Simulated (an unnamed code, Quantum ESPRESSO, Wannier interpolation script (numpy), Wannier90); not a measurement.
# Berry curvature and Hall response of free-standing triangular Ru monolayer, spacing 3.288 A, part 2 of 3

Aim: the intrinsic anomalous Hall and Nernst conductivities of free-standing triangular Ru monolayer, spacing 3.288 A, and how far they are converged.

Quantum ESPRESSO and Wannier90; PBE, plane waves, spinors with spin–orbit coupling; Wannier interpolation.

So far. Step 2 (SCF on spinors): The run ends ferromagnetic, in the typed pattern.

## Step 7: Check of the interpolation

Level of this step: PBE plane-wave DFT on spinors with spin-orbit coupling, PseudoDojo norm-conserving fully relativistic potentials; Wannier interpolation (Wannier90).

Before any sum the model is held against the path.

w.win reads:

```
(the same file with)
geninterp = true
```

Command:

```bash
$ OMP_NUM_THREADS=1 postw90.x w > geninterp.out
```

The log of the run:

```text
[excerpt: banners, tables of k-points and intermediate centres left out]
                                    SYSTEM
                                    ------
                              Lattice Vectors (Ang)
                    a_1     3.288000   0.000000   0.000000
                    a_2    -1.644000   2.847492   0.000000
                    a_3     0.000000   0.000000  14.000000
                   Unit Cell Volume:     131.07575  (Ang^3)
                        Reciprocal-Space Vectors (Ang^-1)
                    b_1     1.910944   1.103284  -0.000000
                    b_2     0.000000   2.206568   0.000000
                    b_3     0.000000  -0.000000   0.448799
 *----------------------------------------------------------------------------*
 |   Site       Fractional Coordinate          Cartesian Coordinate (Ang)     |
 +----------------------------------------------------------------------------+
 | ru   1   0.00000   0.00000   0.50000   |    0.00000   0.00000   7.00000    |
 *----------------------------------------------------------------------------*
 *-------------------------------- POSTW90 -----------------------------------*
 |  Number of Wannier Functions               :                18             |
 |  Number of electrons per state             :                 1             |
 |  Scissor shift applied to conduction bands :             0.000             |
 |  Number of valence bands                   :       not defined             |
 |  Fermi energy (eV)                         :             0.000             |
 |  Output verbosity (1=low, 5=high)          :                 1             |
 |  Timing Level (1=low, 5=high)              :                 1             |
 |  Optimisation (0=memory, 3=speed)          :                 3             |
[... cut ...]
 *----------------------------------------------------------------------------*
 *----------------------------------------------------------------------------*
 *------------------------Generic Band Interpolation--------------------------*
 |  Compute Properties at given k-points      :                 T             |
 |  Calculate band gradients                  :                 F             |
 |  Write data into a single file             :                 T             |
 *----------------------------------------------------------------------------*
 *---------------------------------- K-MESH ----------------------------------*
 +----------------------------------------------------------------------------+
 |                    Distance to Nearest-Neighbour Shells                    |
 |                    ------------------------------------                    |
 |          Shell             Distance (Ang^-1)          Multiplicity         |
 |          -----             -----------------          ------------         |
 +----------------------------------------------------------------------------+
 | The b-vectors are chosen automatically                                     |
 | The following shells are used:                       1,  2                 |
 +----------------------------------------------------------------------------+
 |                        Shell   # Nearest-Neighbours                        |
 |                        -----   --------------------                        |
 |                          1               6                                 |
 |                          2               2                                 |
 +----------------------------------------------------------------------------+
 | Completeness relation is fully satisfied [Eq. (B1), PRB 56, 12847 (1997)]  |
 +----------------------------------------------------------------------------+
 |                  b_k Vectors (Ang^-1) and Weights (Ang^2)                  |
 |                  ----------------------------------------                  |
 |            No.         b_k(x)      b_k(y)      b_k(z)        w_b           |
 |            ---        --------------------------------     --------        |
 +----------------------------------------------------------------------------+
 |                           b_k Directions (Ang^-1)                          |
 |                           -----------------------                          |
 |            No.           x           y           z                         |
 |            ---        --------------------------------                     |
 +----------------------------------------------------------------------------+
 Reading restart information from file w.chk :
 written on   at 20:58:15 ... done
 *---------------------------------------------------------------------------*
 |                      Generic Band Interpolation routines                  |
 *---------------------------------------------------------------------------*
 |                                All done.                                  |
 *---------------------------------------------------------------------------*
 All done: postw90 exiting
```

Wannier model against the run's bands. The electronic bands at the labelled points (eV, zero at the Fermi level; # counts the bands kept):

| point | #5 | #6 | #7 | #8 | #9 | #10 | #11 | #12 |
| --- | --- | --- | --- | --- | --- | --- | --- | --- |
| Γ | -1.44 | -1.29 | -1.12 | -0.17 | 0.03 | 0.07 | 0.77 | 0.93 |
| halfway | -1.39 | -1.31 | -0.91 | -0.32 | -0.16 | 0.38 | 0.69 | 0.71 |
| M | -1.40 | -0.72 | -0.15 | 0.58 | 0.72 | 1.56 | 2.27 | 2.49 |
| halfway | -1.11 | -0.81 | -0.55 | 0.30 | 0.55 | 0.74 | 3.32 | 3.87 |
| K | -1.49 | -0.41 | -0.26 | -0.25 | -0.13 | 0.75 | 4.51 | 5.48 |
| halfway | -1.44 | -1.33 | -0.57 | -0.37 | -0.22 | 0.47 | 0.59 | 1.10 |
| Γ | -1.44 | -1.29 | -1.12 | -0.17 | 0.03 | 0.07 | 0.77 | 0.93 |

The same for DFT:

| point | #5 | #6 | #7 | #8 | #9 | #10 | #11 | #12 |
| --- | --- | --- | --- | --- | --- | --- | --- | --- |
| Γ | -1.44 | -1.29 | -1.12 | -0.17 | 0.03 | 0.07 | 0.77 | 0.93 |
| M | -1.40 | -0.71 | -0.15 | 0.58 | 0.72 | 1.57 | 2.14 | 2.35 |
| K | -1.48 | -0.40 | -0.26 | -0.24 | -0.14 | 0.75 | 4.35 | 5.13 |
| Γ | -1.44 | -1.29 | -1.12 | -0.17 | 0.03 | 0.07 | 0.77 | 0.93 |

Numbers from this step:

| Item | Value |
| --- | --- |
| miss along the path near the Fermi energy, r.m.s. | 0.0153 eV |
| miss along the path near the Fermi energy, largest | 0.1604 eV |

## Step 8: Hall conductivity by postw90

postw90 sums the same curvature point by point at zero temperature, here on a coarse mesh as a check of size and sign.

w.win reads:

```
(the same file with)
berry = true
berry_task = ahc
berry_kmesh = 55 55 1
berry_curv_adpt_kmesh = 3
berry_curv_adpt_kmesh_thresh = 50
fermi_energy_min = -2.4744
fermi_energy_max = -0.4744
fermi_energy_step = 0.1
```

Command:

```bash
$ OMP_NUM_THREADS=1 mpirun -n 2 postw90.x w > ahc.out
```

The log of the run:

```text
[excerpt: banners, tables of k-points and intermediate centres left out]
                                    SYSTEM
                                    ------
                              Lattice Vectors (Ang)
                    a_1     3.288000   0.000000   0.000000
                    a_2    -1.644000   2.847492   0.000000
                    a_3     0.000000   0.000000  14.000000
                   Unit Cell Volume:     131.07575  (Ang^3)
                        Reciprocal-Space Vectors (Ang^-1)
                    b_1     1.910944   1.103284  -0.000000
                    b_2     0.000000   2.206568   0.000000
                    b_3     0.000000  -0.000000   0.448799
 *----------------------------------------------------------------------------*
 |   Site       Fractional Coordinate          Cartesian Coordinate (Ang)     |
 +----------------------------------------------------------------------------+
 | ru   1   0.00000   0.00000   0.50000   |    0.00000   0.00000   7.00000    |
 *----------------------------------------------------------------------------*
 *-------------------------------- POSTW90 -----------------------------------*
 |  Number of Wannier Functions               :                18             |
 |  Number of electrons per state             :                 1             |
 |  Scissor shift applied to conduction bands :             0.000             |
 |  Number of valence bands                   :       not defined             |
 |  Fermi energy     :      21 steps from   -2.474 to   -0.474 eV             |
 |  Output verbosity (1=low, 5=high)          :                 1             |
 |  Timing Level (1=low, 5=high)              :                 1             |
 |  Optimisation (0=memory, 3=speed)          :                 3             |
[... cut ...]
 ==========    -0.0000    -0.0000  -463.0229
 Fermi energy (ev):   -1.4744
  Points triggering refinement:    0( 0.00%)
 AHC (S/cm)       x          y          z
 ==========     0.0000    -0.0000  -345.6488
 Fermi energy (ev):   -1.3744
  Points triggering refinement:    0( 0.00%)
 AHC (S/cm)       x          y          z
 ==========    -0.0000    -0.0000  -278.5963
 Fermi energy (ev):   -1.2744
  Points triggering refinement:    0( 0.00%)
 AHC (S/cm)       x          y          z
 ==========    -0.0000    -0.0000  -162.6536
 Fermi energy (ev):   -1.1744
  Points triggering refinement:    0( 0.00%)
 AHC (S/cm)       x          y          z
 ==========    -0.0000    -0.0000   -94.8794
 Fermi energy (ev):   -1.0744
  Points triggering refinement:    0( 0.00%)
 AHC (S/cm)       x          y          z
 ==========    -0.0000    -0.0000   -37.4887
 Fermi energy (ev):   -0.9744
  Points triggering refinement:   12( 0.40%)
 AHC (S/cm)       x          y          z
 ==========    -0.0000    -0.0000  -148.5455
 Fermi energy (ev):   -0.8744
  Points triggering refinement:   12( 0.40%)
 AHC (S/cm)       x          y          z
 ==========    -0.0000    -0.0000  -198.4521
 Fermi energy (ev):   -0.7744
  Points triggering refinement:   36( 1.19%)
 AHC (S/cm)       x          y          z
 ==========    -0.0000     0.0000   409.8862
 Fermi energy (ev):   -0.6744
  Points triggering refinement:   42( 1.39%)
 AHC (S/cm)       x          y          z
 ==========     0.0000     0.0000   319.7714
 Fermi energy (ev):   -0.5744
  Points triggering refinement:    0( 0.00%)
 AHC (S/cm)       x          y          z
 ==========    -0.0000     0.0000    67.1410
 Fermi energy (ev):   -0.4744
  Points triggering refinement:    6( 0.20%)
 AHC (S/cm)       x          y          z
 ==========    -0.0000     0.0000    51.4570
 All done: postw90 exiting
```

T = 0 K, mesh [55, 55, 1]. Anomalous Hall conductivity, xy against shift of the Fermi energy, zero at the Fermi energy typed for the model:

| shift of the Fermi energy (eV) | anomalous Hall conductivity, xy (e²/h) |
| --- | --- |
| -1.000 | -0.581 |
| -0.900 | -1.02 |
| -0.800 | -1.43 |
| -0.700 | -4.03 |
| -0.600 | -2.76 |
| -0.500 | -1.49 |
| -0.400 | 1.14 |
| -0.300 | -1.07 |
| -0.200 | -1.75 |
| -0.100 | -1.67 |
| 0.000 | -1.25 |
| 0.100 | -1.01 |
| 0.200 | -0.588 |
| 0.300 | -0.343 |
| 0.400 | -0.136 |
| 0.500 | -0.537 |
| 0.600 | -0.717 |
| 0.700 | 1.48 |
| 0.800 | 1.16 |
| 0.900 | 0.242 |
| 1.000 | 0.186 |

The scan is centred on the Fermi energy typed for the model. At zero temperature and on this coarse mesh it is a rough check: at zero shift it gives -1.249 against -1.083 from the script's dense sum, whose Fermi energy is moved by +80 meV.

(Part 2 of 3 ends here.)

[Logs and program files are shortened in this print: banners, set-up blocks, solver, clock and traceback lines can be left out without a mark of their own.]

[Logs are printed without paths, hosts, clocks, repeated set-up lines and the standing remarks that a program may print on its own settings, such as how far it seeks lower states.]

[Hosts, paths, dates, database ids (printed as entryN), source tags and the programs' standing remarks are cut or masked in the printed files.]

[Where a cell is said to come from a database of computed structures, the database is the Materials Project.]

[Lattice constants of own cells that a recipe calls measured were typed without a cited source.]

[This study's Quantum ESPRESSO runs used version 7.5.]
